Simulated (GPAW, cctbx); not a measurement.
## ZrN under hydrostatic strain (PBE): the mean inner potential

Strain changes the phase that electron holography measures. Question: does V₀ of ZrN scale with the atom density n, as it must for free atoms?

ZrN (Fm-3m, 8 atoms in the cube) is run at 7 fixed lattice constants; settings at the smallest: PBE, 600 eV, 12×12×12 k-points, Fermi–Dirac width 0.1 eV. All densities: GPAW, PBE, all-electron density rebuilt from PAW, static atoms, no spin–orbit coupling; “free” means superposed spherical PBE atoms. V₀ of the crystal comes from an unrelaxed slab of 16 atoms, normal [001] (PBE, 500 eV, 4×4×1 k-points, Fermi–Dirac width 0.1 eV).

```csv
a (Å),n (atoms per 100 Å³),V₀ free (V),V₀ crystal (V)
4.4160,9.290,31.02,24.49
4.4850,8.868,29.61,23.48
4.5448,8.522,28.45,22.64
4.6598,7.907,26.40,21.09
4.7196,7.610,25.41,20.34
4.7840,7.307,24.40,19.59
```

**Problem.** Fit V₀ of the crystal against n and predict it at a = 4.6000 Å.

Take x = n − 8.2. Least squares by hand for V₀ = A + B·x, n = 6: Σx = 0.3040, Σy = 131.630, Σx² = 2.96941, Σxy = 13.995. B = (nΣxy − ΣxΣy)/(nΣx² − (Σx)²) = 2.480, A = (Σy − BΣx)/n = 21.813. Residuals: -0.03, +0.01, +0.03, 0.00, -0.01, -0.01 V.

At x = 0.019 the line gives 21.86 V.

The withheld run gives 21.90 V: the line misses by -0.04 V, on a range of 4.91 V across the series. Its full row: a (Å) 4.6000, n (atoms per 100 Å³) 8.219, V₀ free (V) 27.44, V₀ crystal (V) 21.90.

Free atoms give V₀ ∝ n exactly (3.339 V per unit of n). The crystal follows n^0.93, close to proportion. Bonding and surfaces lower V₀ by 20 % at the largest cell and 21 % at the smallest. The slab's surface dipoles are part of these values.

Wall times in the study that this comes from, which may hold more runs than are used here (ZrN), on shared hosts:

| program | run | level | atoms | k-mesh | cutoff | hardware | runs | wall time |
| --- | --- | --- | --- | --- | --- | --- | --- | --- |
| GPAW | SCF and density | PBE | 2 | 12×12×12 | 600 eV | 4 MPI ranks of Arm Neoverse N1 | 1 | 18 s |
| cctbx | structure factors | – | – | – | – | 1 thread of Arm Neoverse N1 | 7 | 0.46 to 1.3 s each |
| GPAW | slab of the crystal | PBE | – | 4×4×1 | 500 eV | 4 MPI ranks of Arm Neoverse N1 | 7 | 2.8 to 6 min each |
| GPAW | SCF and density | PBE | 2 | 11×11×11 | 600 eV | 4 MPI ranks of Arm Neoverse N1 | 6 | 13 to 27 s each |

Each time is that of one step. Some steps read the files of earlier runs, which need not all be listed here.

[Logs are printed without paths, hosts, clocks, repeated set-up lines and the standing remarks that a program may print on its own settings, such as how far it seeks lower states.]
